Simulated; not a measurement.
```
Current across vacuum gaps: Ir(100) / 4.75 Å vacuum / Ir(100) and others
1.0
     2.71487    0.00000    0.00000
     0.00000    2.71487    0.00000
     0.00000    0.00000   64.82280
Ir
26
Direct
  0.00000 0.00000 0.10799
  0.50000 0.50000 0.13760
  0.00000 0.00000 0.16722
  0.50000 0.50000 0.19683
  0.00000 0.00000 0.22645
  0.50000 0.50000 0.25606
  0.00000 0.00000 0.28567
  0.50000 0.50000 0.31529
  0.00000 0.00000 0.34490
  0.50000 0.50000 0.37452
  0.00000 0.00000 0.40413
  0.50000 0.50000 0.43375
  0.00000 0.00000 0.46336
  0.00000 0.00000 0.53664
  0.50000 0.50000 0.56625
  0.00000 0.00000 0.59587
  0.50000 0.50000 0.62548
  0.00000 0.00000 0.65510
  0.50000 0.50000 0.68471
  0.00000 0.00000 0.71433
  0.50000 0.50000 0.74394
  0.00000 0.00000 0.77355
  0.50000 0.50000 0.80317
  0.00000 0.00000 0.83278
  0.50000 0.50000 0.86240
  0.00000 0.00000 0.89201
# method: plane-wave DFT, LDA, PAW files; density and current solved under bias between two reservoirs (Landauer), atoms on ideal sites; PAW set soft_1
# program: unnamed code
# settings of one run: cutoff 420 eV, 7×7×1 k-mesh, Fermi-Dirac occupations, smearing width 0.1 eV, left face Ir(100), right face Ir(100), gap 4.75 A, plane to plane, PAW set soft 1
# cost: 3 runs, 29 min in all on 4 threads of Arm Neoverse V1, shared host (the runs of this entry)
# notes: The program’s warnings: xc potential rough in thin density. On every other k-point the current at 3.25 Å differs by up to 3.8 % (at 0.6 V), a sign, though no proof, that the mesh serves. Spin-orbit coupling is left out, which matters for Ir.
# I/V at 0.6 V, gap 3.25 Å: 0.5823 G0 per cell
# I/V at 0.6 V, gap 4.75 Å: 0.1487 G0 per cell
# I/V at 0.6 V, gap 6.5 Å: 0.004346 G0 per cell
# decay constant β over all gaps: 1.52 Å⁻¹
# decay constant β between the two widest gaps: 2.02 Å⁻¹
# apparent barrier ħ²β²/8m from the widest gaps: 3.88 eV
```

[Logs are printed without paths, hosts, clocks, repeated set-up lines and the standing remarks that a program may print on its own settings, such as how far it seeks lower states.]

[Hosts, paths, dates, database ids (printed as entryN), source tags and the programs' standing remarks are cut or masked in the printed files.]
